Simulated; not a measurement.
## SnSe2 monolayer (2H): phonon inputs changed

Which inputs matter for the phonons of SnSe2 monolayer (2H), and which break the run?

Main program and level: unnamed code; DFT PBE, scalar-relativistic, plane waves, PAW; PAW set soft_1.

**1. The starting structure**

The cell holds 3 atoms: 1 Sn and 2 Se. Cell: a = 3.794 Å, b = 3.794 Å, c = 30.460 Å, α = 90.0°, β = 90.0°, γ = 120.0°. It derives from SnSe2. Vacuum lies along c.

As a file:

```cif
data_structure
_symmetry_space_group_name_H-M 'P 1'
_symmetry_Int_Tables_number 1
_cell_length_a 3.7942
_cell_length_b 3.7942
_cell_length_c 30.4600
_cell_angle_alpha 90.000
_cell_angle_beta 90.000
_cell_angle_gamma 120.000
_cell_volume 379.75
loop_
_atom_site_label
_atom_site_type_symbol
_atom_site_fract_x
_atom_site_fract_y
_atom_site_fract_z
_atom_site_occupancy
Sn1 Sn 0.33333 0.66667 0.32830 1
Se2 Se 0.66667 0.33333 0.38495 1
Se3 Se 0.66667 0.33333 0.27165 1
```

**2. Linear response at the zone centre**

The cell comes from relaxations at this level that are not shown. The zone centre comes first: it holds the modes that light can see, as far as symmetry allows. No field response is asked, and the gap on the mesh is small against the smearing.

input.yaml

```yaml
crystal:
  lattice:
    - [3.7941949, 0.0, 0.0]
    - [-1.89709745, 3.2858691703, 0.0]
    - [0.0, 0.0, 30.46]
  atoms:
    - { symbol: Sn, position: [0.3333333333, 0.6666666667, 0.3282994091] }
    - { symbol: Se, position: [0.6666666667, 0.3333333333, 0.384945277] }
    - { symbol: Se, position: [0.6666666667, 0.3333333333, 0.2716535412] }
  periodic: [true, true, false]
kpoints:
  mp_grid: { grid: [12, 12, 1] }
hamiltonian:
  xc: pbe
  pseudopotentials: { kind: paw, paw: { folder: soft_1 } }
scf:
  occupations: { method: gaussian, width: 0.1 }
output:
  eigenvalues: true
phonons:
  method: dfpt
```

Command:

```console
dft run input.yaml --threads 4 --pin off --max-ram 16384MiB --backend cpu --events-out ev --progress --plain --runs-dir out
```

Numbers of over 12 decimals in the logs are rounded to 6 here.

Log:

```text
Warning: crystal.symmetry: narrowed to the stabiliser of the run's FFT grids — unitary ops 12 → 6. A phonons.method: dfpt run fills in the rows of the dynamical matrix that it does not solve by its symmetry operations, which is exact only for operations that map its FFT grids onto themselves: filled in by any other, the frequencies could depend on the order in which like atoms are typed, or, by more than the grids' own error, on where the crystal sits among the grids' points. Excluded: 6 operations. The run can therefore solve more perturbations, solve them on more k-points, or both, and cost more. [rest of the remark cut]
Engine: dft, aarch64-unknown-linux-gnu
Pseudopotentials: kind: paw
Pseudopotential: Sn, paw, valence charge 14, recommended cutoff 420 eV (normal), soft_1/Sn.paw
Pseudopotential: Se, paw, valence charge 16, recommended cutoff 420 eV (normal), soft_1/Se.paw
Functional definition: PBE
  parameter kappa = 0.804
  parameter beta = 0.066725
  exchange = pbe_x(kappa = kappa, mu = beta*pi^2/3)
  correlation = pbe_c(beta = beta)
Crystal: 3 atoms, lattice volume = 379.752 Å³
Basis set: ecut = 420 eV, 7445 PW (Γ), exchange–correlation on 54×54×432 points (8 copies of the dense FFT grid, shifted against one another)
Bands: 28, of which v1, the nominal top of the filled ones, is band 23 counted from 1 (22 counted from 0)
Symmetry: 12 space group operations
k-points: 43 of 144 (irreducible under 2 space group operations, time reversal used)
Non-local potential: Sn, projectors of the file, l = 0: 2, l = 1: 2, l = 2: 2, l = 3: 1
Non-local potential: Se, projectors of the file, l = 0: 2, l = 1: 2, l = 2: 3, l = 3: 1
PAW form: soft (Blöchl's): semilocal exchange-correlation on the pseudo side does not see the compensation charge
PAW one-centre angular grid: Sn, 590 points (default); XC on 64 Gauss nodes
PAW one-centre angular grid: Se, 590 points (default); XC on 64 Gauss nodes
Initial density: superposition of atomic densities (neutral atoms: chi_scale 0, normalization atom)
Initial wavefunctions: pseudopotential atomic-orbital guess
Functional: x = pbe(κ = 0.804, μ = 0.219515), c = pbe(β = 0.066725)
iter 1 solved again at ethr=2.96e-3 eV; its pass at ethr=3.10e-3 eV (dr2=1.36e0 eV) is discarded
SCF iter   1: F=—  HF=-16963.075478 eV  |F-HF|=—  |Δ(HF+E_count)|=         —  Δρ=1.40e-2  dr2=1.38e0  ethr=2.96e-3  ⟨swp⟩=1.1  Hψ=9370  notcnv=0
preconditioner: auto → Resta (q_TF=auto, 1.919 Å⁻¹)  ε∞=1.6  [insulator: Δε(μ)=0.372 eV  Ē_g=9.545 eV  σ=0.100 eV  W_gap=0.99  n_scr=24 (ndim 8)  ℏωp=7.6 eV  f_vac=0.762  D(μ)=0.01/eV (n_scr^D=0)  ε∞_Penn≈1.6  vacuum switching on, ρ_ref=6.6e-3 e/Å³]
SCF iter   2: F=—  HF=-16962.734780 eV  |F-HF|=—  |Δ(HF+E_count)|=   3.41e-1  Δρ=6.00e-3  dr2=2.14e-1  ethr=2.96e-3  ⟨swp⟩=4.1  Hψ=2260  notcnv=0
preconditioner: auto → LDOS  [insulator: Δε(μ)=0.145 eV  Ē_g=9.278 eV  σ=0.100 eV  W_gap=0.53  n_scr=24 (ndim 8)  ℏωp=7.6 eV  f_vac=0.764  D(μ)=0.78/eV (n_scr^D=4)  ε∞_Penn≈1.7  β→1.0]
SCF iter   3: F=—  HF=-16962.712104 eV  |F-HF|=—  |Δ(HF+E_count)|=   2.27e-2  Δρ=2.63e-3  dr2=8.27e-2  ethr=4.65e-4  ⟨swp⟩=4.2  Hψ=3220  notcnv=0  defer=35
SCF iter   4: F=—  HF=-16962.696388 eV  |F-HF|=—  |Δ(HF+E_count)|=   1.57e-2  Δρ=7.01e-4  dr2=4.17e-3  ethr=1.80e-4  ⟨swp⟩=3.1  Hψ=1872  notcnv=0  defer=35
SCF iter   5: F=—  HF=-16962.695794 eV  |F-HF|=—  |Δ(HF+E_count)|=   5.94e-4  Δρ=1.49e-4  dr2=5.05e-5  ethr=9.07e-6  ⟨swp⟩=3.1  Hψ=1908  notcnv=0  defer=35
SCF iter   6: F=—  HF=-16962.695819 eV  |F-HF|=—  |Δ(HF+E_count)|=   2.48e-5  Δρ=5.11e-5  dr2=7.03e-6  ethr=1.10e-7  ⟨swp⟩=3.3  Hψ=2581  notcnv=0  defer=35
SCF iter   7: F=—  HF=-16962.695828 eV  |F-HF|=—  |Δ(HF+E_count)|=   9.56e-6  Δρ=7.15e-6  dr2=1.26e-7  ethr=1.53e-8  ⟨swp⟩=3.8  Hψ=2502  notcnv=0  defer=35
SCF iter   8: F=—  HF=-16962.695869 eV  |F-HF|=—  |Δ(HF+E_count)|=   4.03e-5  Δρ=1.59e-6  dr2=6.79e-9  ethr=2.74e-10  ⟨swp⟩=3.5  Hψ=2653  notcnv=0  defer=35
SCF iter   9: F=—  HF=-16962.695869 eV  |F-HF|=—  |Δ(HF+E_count)|=   1.78e-8  Δρ=4.04e-7  dr2=5.78e-10  ethr=1.48e-11  ⟨swp⟩=2.9  Hψ=2128  notcnv=0  defer=35
SCF iter  10: F=—  HF=-16962.695869 eV  |F-HF|=—  |Δ(HF+E_count)|=  1.09e-11  Δρ=4.59e-8  dr2=1.75e-11  ethr=1.26e-12  ⟨swp⟩=3.4  Hψ=2610  notcnv=0  defer=35
SCF iter  11: F=-16962.695869 eV  HF=-16962.695869 eV  |F-HF|=1.46e-11  |Δ(HF+E_count)|=  1.49e-10  Δρ=8.87e-9  dr2=6.06e-13  ethr=1.00e-12  ⟨swp⟩=19.1  Hψ=8375  notcnv=0
SCF 1 converged in 11 iterations: F = -16962.695869 eV  dr2 = 6.06e-13
  greatest PAW one-centre occupation: 1.000 electrons in one spin orbital (limit 2), on the Se atom at site 2 (counted from 0), in its partial waves of l = 2
DFPT response loops at Γ: preconditioner auto → none (partly filled bands, converged f_vac=0.765); β = 0.50; Broyden in place of MSR1
SCF converged after 11 iterations
Free energy (F): -16962.695869 eV
Harris-Foulkes:  -16962.695869 eV  (|F-HF|=1.46e-11)
Internal energy: -16962.692433 eV  (E = F + TS)
E sigma→0 (E₀):  -16962.694151 eV
Entropy (-TS):   -0.003436 eV (-1.145 meV/atom)
Fermi energy:    -5.630714 eV
--- Per-component energies (eV) ---
  E_band       = -1503.643226
  E_kinetic    = 387.968728
  E_local      = -96599.422673  (includes V_loc(G=0)·N_el)
  E_nonlocal   = -563.622592
  E_hartree    = 48116.531055
  E_xc         = -294.273994
  E_vxc        = -258.680410  (∫ρ·V_xc dr)
  E_paw        = -8631.542356  (= ΣΔE_a)
  E_vpaw       = -702.947849  (= ΣTr[D̂ρ^β])
  E_aug_tail   = -0.000443  (compensation charges beyond the density's cutoff)
  E_ewald      = 40621.669842
  E_smearing   = -0.003436  (= −TS)
  E_closure    = -0.000000  (closes the sum)
  Σ components = -16962.695869   (vs F -16962.695869, Δ=0.00e0)
--- Band table (eV; the first three rows and the last of 43) ---
  k-point 0: bands = [... 19 lower, -6.4592, -6.4592, -5.6543, -5.6543, -5.1513, -2.1124, -1.5615, -1.5615, ... 1 higher]
  k-point 1: bands = [... 19 lower, -7.1121, -6.5941, -6.0575, -5.7092, -4.6856, -1.8724 (-1.8724°), -1.7108 (-1.7108°), -1.4129, ... 1 higher]
  k-point 2: bands = [... 19 lower, -7.4919, -6.9208, -6.6825, -5.8522, -4.3392, -2.3351, -1.0983 (-1.0982°), -1.0459, ... 1 higher]
  k-point 42: bands = [... 19 lower, -9.2137, -9.0609, -7.3834, -6.1420, -4.7240, -2.8040, -0.7210, -0.1937, ... 1 higher]
  ° read free of the cell's end (the report's vacuum.weakly_bound_levels)
--- Phonons (Γ-DFPT): 6 representative perturbations + reference, on 43 of 144 k-points (Σ response iterations 23) ---
  ASR residual: 1.059e-4 → 0.000e0 eV/Å²; symmetrization residual: 5.053e-5 eV/Å²
  The last average, over the group as it would stand without the narrowing to the FFT grids, took up to 8.089e-6 eV/Å² of the zone centre's force constants
  ASR residual per site (eV/Å²): 1.06e-4 1.66e-6 4.11e-5
  Γ frequencies (cm⁻¹): -85.33 -85.33 0.00 0.00 0.00 130.19 130.19 199.13 229.71
  non-analytic LO–TO correction: not included (Born effective charges unavailable; polar crystals: no LO–TO splitting at Γ)
```

Wall time 1.7 min (4 threads of Arm Neoverse V1, shared host); peak memory 1.8 GiB; 6.5 min of CPU time.

Reading the cycles: dr2 is the Hartree energy of the density residual (eV), the measure of convergence; HF is the Harris–Foulkes estimate of the energy, which meets the free energy F at convergence.

This step gave:

```
gap on the k-mesh                                       : 0.02475 eV
sum-rule residual before enforcement                    : 1.06e-4 eV/Å²
point group                                             : -6m2
area per atom                                           : 4.156 Å²
highest optical mode at the zone centre (no LO-TO term) : 229.7 cm⁻¹
lowest optical zone-centre mode                         : -85.33 cm⁻¹
```

Without the LO-TO term. Patterns of degenerate modes are one choice out of their space. The modes at Γ (shares of kinetic energy by element, %) (negative means imaginary):

```csv
mode,frequency (cm⁻¹),symmetry,Sn %,Se %
1,-85.3,E'',0,100
2,-85.3,E'',0,100
3,0.0,acoustic,43,57
4,0.0,acoustic,43,57
5,0.0,acoustic,43,57
6,130.2,E',57,43
7,130.2,E',57,43
8,199.1,A1',0,100
9,229.7,A2'',57,43
```

Displacements in mode 1 (-85.3 cm⁻¹), the largest set to 1:
```
Sn1  0.00  0.00  0.00
Se2  0.09  1.00  0.00
Se3 -0.09 -1.00  0.00
```

Displacements in mode 6 (130.2 cm⁻¹), the largest set to 1:
```
Sn1  0.00  1.00  0.00
Se2  0.00 -0.75  0.00
Se3  0.00 -0.75  0.00
```

Before it was imposed, the acoustic sum rule was missed by 1.1e-4 eV/Å². Small misses are needed for a sound result but don't prove that mesh and cutoff are converged. The lowest optical mode is imaginary, 85.3i cm⁻¹, so the energy falls along it.

**3. Phonons on a q mesh**

Stability and thermal properties need the whole zone. Linear response on a 3×3×1 q mesh gives force constants as far as a supercell of that size would.

input.yaml, as its differences from that of step 2:

```diff
@@ -21 +21,10 @@
   method: dfpt
+  qmesh: [3, 3, 1]
+  temperatures: { t_max: 1000, t_step: 50 }
+  qpath:
+    path:
+      - [0.0, 0.0, 0.0]
+      - [0.5, 0.0, 0.0]
+      - [0.33333333, 0.33333333, 0.0]
+      - [0.0, 0.0, 0.0]
+    npoints: 10
```

Log:

```text
[...]
Crystal: 3 atoms, lattice volume = 379.752 Å³
Basis set: ecut = 420 eV, 7445 PW (Γ), exchange–correlation on 54×54×432 points (8 copies of the dense FFT grid, shifted against one another)
Bands: 28, of which v1, the nominal top of the filled ones, is band 23 counted from 1 (22 counted from 0)
Symmetry: 12 space group operations
k-points: 19 of 144 (irreducible under 6 space group operations, time reversal used)
[...]
SCF iter  11: F=-16962.695869 eV  HF=-16962.695869 eV  |F-HF|=9.46e-11  |Δ(HF+E_count)|=  1.67e-10  Δρ=9.18e-9  dr2=4.89e-13  ethr=1.00e-12  ⟨swp⟩=18.7  Hψ=3781  notcnv=0
SCF 1 converged in 11 iterations: F = -16962.695869 eV  dr2 = 4.89e-13
[...]
NSCF: frozen V_eff on 19 k-points
WARN: eigensolver did not converge in 19 slots of this pass, the one above among them; of largest residual over every band (k=16): 1 band(s) unlocked (lowest unlocked band 27, counted from 0; max residual 4.32e-2 eV among the unlocked bands, 4.32e-2 eV over every band); of lowest unlocked band (k=0): band 27
[...]
DFPT response loops at q = (0, 0, 0) (fractional): preconditioner auto → none (partly filled bands, converged f_vac=0.765); β = 0.50; Broyden in place of MSR1
[...]
SCF converged after 11 iterations
Free energy (F): -16962.695869 eV
[...]
Internal energy: -16962.692433 eV  (E = F + TS)
E sigma→0 (E₀):  -16962.694151 eV
Entropy (-TS):   -0.003436 eV (-1.145 meV/atom)
Fermi energy:    -5.630714 eV
[...]
--- Band table (eV; the first three rows and the last of 19) ---
  k-point 0: bands = [... 19 lower, -6.4592, -6.4592, -5.6543, -5.6543, -5.1513, -2.1124, -1.5615, -1.5615, ... 1 higher]
  k-point 1: bands = [... 19 lower, -7.1121, -6.5941, -6.0575, -5.7092, -4.6856, -1.8724 (-1.8724°), -1.7108 (-1.7108°), -1.4129, ... 1 higher]
  k-point 2: bands = [... 19 lower, -7.4919, -6.9208, -6.6825, -5.8522, -4.3392, -2.3351, -1.0983 (-1.0982°), -1.0459, ... 1 higher]
  k-point 18: bands = [... 19 lower, -9.2776, -8.9907, -7.9517, -5.9865, -4.8199, -3.2363, 0.0239, 0.1388, ... 1 higher]
  ° read free of the cell's end (the report's vacuum.weakly_bound_levels)
--- Phonons (Γ-DFPT): 6 representative perturbations + reference (Σ response iterations 22) ---
  ASR residual: 9.234e-5 → 0.000e0 eV/Å²; symmetrization residual: 2.965e-5 eV/Å²
[...]
ASR residual per site (eV/Å²): 9.23e-5 1.13e-5 2.31e-5
  Γ frequencies (cm⁻¹): -85.33 -85.33 0.00 0.00 0.00 130.19 130.19 199.13 229.71
--- Phonons (arbitrary-q DFPT): 3 irreducible q on the 3×3×1 mesh ---
  q = [0.0000, 0.0000, 0.0000] (star 1, of the zone-centre solve; hermiticity 4.51e-6, symmetrization 4.15e-12, taken by the last average 4.78e-7): -85.33 -85.33 -0.00 0.00 0.00 130.19 130.19 199.13 229.71
  q = [0.0000, 0.3333, 0.0000] (star 6, 9 solved perturbations on 78 of 144 k-point pairs; hermiticity 3.45e-6, symmetrization 4.27e-10, taken by the last average 1.25e-6): -66.83 11.87 62.47 104.33 121.47 130.50 163.22 163.72 205.78
  q = [0.3333, 0.3333, 0.0000] (star 2, 6 solved perturbations in 327 linear systems a pass and spin channel, the states on 78 of 144 k-point pairs; hermiticity 4.40e-6, symmetrization 7.29e-7, taken by the last average 1.72e-6): 40.61 102.33 108.53 112.71 117.88 130.90 139.86 150.08 201.61
  sum rule: each row above includes the acoustic sum rule's correction from the zone centre's row sums; it moved no ω² by more than (0.46 cm⁻¹)²
  mesh force constants: q→R imaginary residual 0.00e0; ASR residual 9.234e-5 → 0.000e0 eV/Å²; symmetrization residual 7.994e-15 eV/Å²
  interpolated dispersion: 31 rows × 9 modes
  density of states and harmonic sums: on the 21×21×1 q-mesh, interpolated from the force constants of a 3×3×1 supercell (no non-analytic term)
  largest difference from the sums on the solved wave vectors: F 3.11e-2 eV, S 3.49e-5 and C_V 3.56e-6 eV/K
  zero-point energy: 0.059967 eV/cell   skipped modes (ω ≤ 0): 62, of them read as no rigid motion or as one in doubt: 59 (1.202e0 modes/cell left out, lowest -85.33 cm⁻¹)   left out of the sums: 1.34e-1 of the cell's modes: C_V's classical limit lies that fraction below 3 k_B per atom; for a crystal, a wire or a layer, F and S can be off by more, and a phonons.interpolated_qmesh denser along its periods is the remedy for the sampling
```

Elapsed: 7.5 min, on 4 threads; peak memory 2.3 GiB; 29 min of CPU time.

Numbers from this step:

```
sum-rule residual before enforcement                    : 9.23e-5 eV/Å²
lowest frequency on the path                            : -85.33 cm⁻¹
highest frequency on the path or at a solved wavevector : 229.7 cm⁻¹
lowest mode on the q mesh (acoustic modes at Γ apart)   : -85.33 cm⁻¹
```

Frequencies (cm⁻¹) solved at each irreducible wavevector; negative means imaginary. Frequencies by wavevector, by row:

```csv
q in reciprocal lattice units,star,mode 1,mode 2,mode 3,mode 4,mode 5,mode 6,mode 7,mode 8,mode 9
0 0 0,1,-85.3,-85.3,0,0,0,130.2,130.2,199.1,229.7
0 0.3333 0,6,-66.8,11.9,62.5,104.3,121.5,130.5,163.2,163.7,205.8
0.3333 0.3333 0,2,40.6,102.3,108.5,112.7,117.9,130.9,139.9,150.1,201.6
```

Symmetry leaves 3 wavevectors to solve. The lowest mode among them, the acoustic zeros apart, lies at Γ and is imaginary, 85.3i cm⁻¹, so the energy falls along it.

[end of part 1 of 2]

[Logs are printed without paths, hosts, clocks, repeated set-up lines and the standing remarks that a program may print on its own settings, such as how far it seeks lower states.]

[Hosts, paths, dates, database ids (printed as entryN), source tags and the programs' standing remarks are cut or masked in the printed files.]
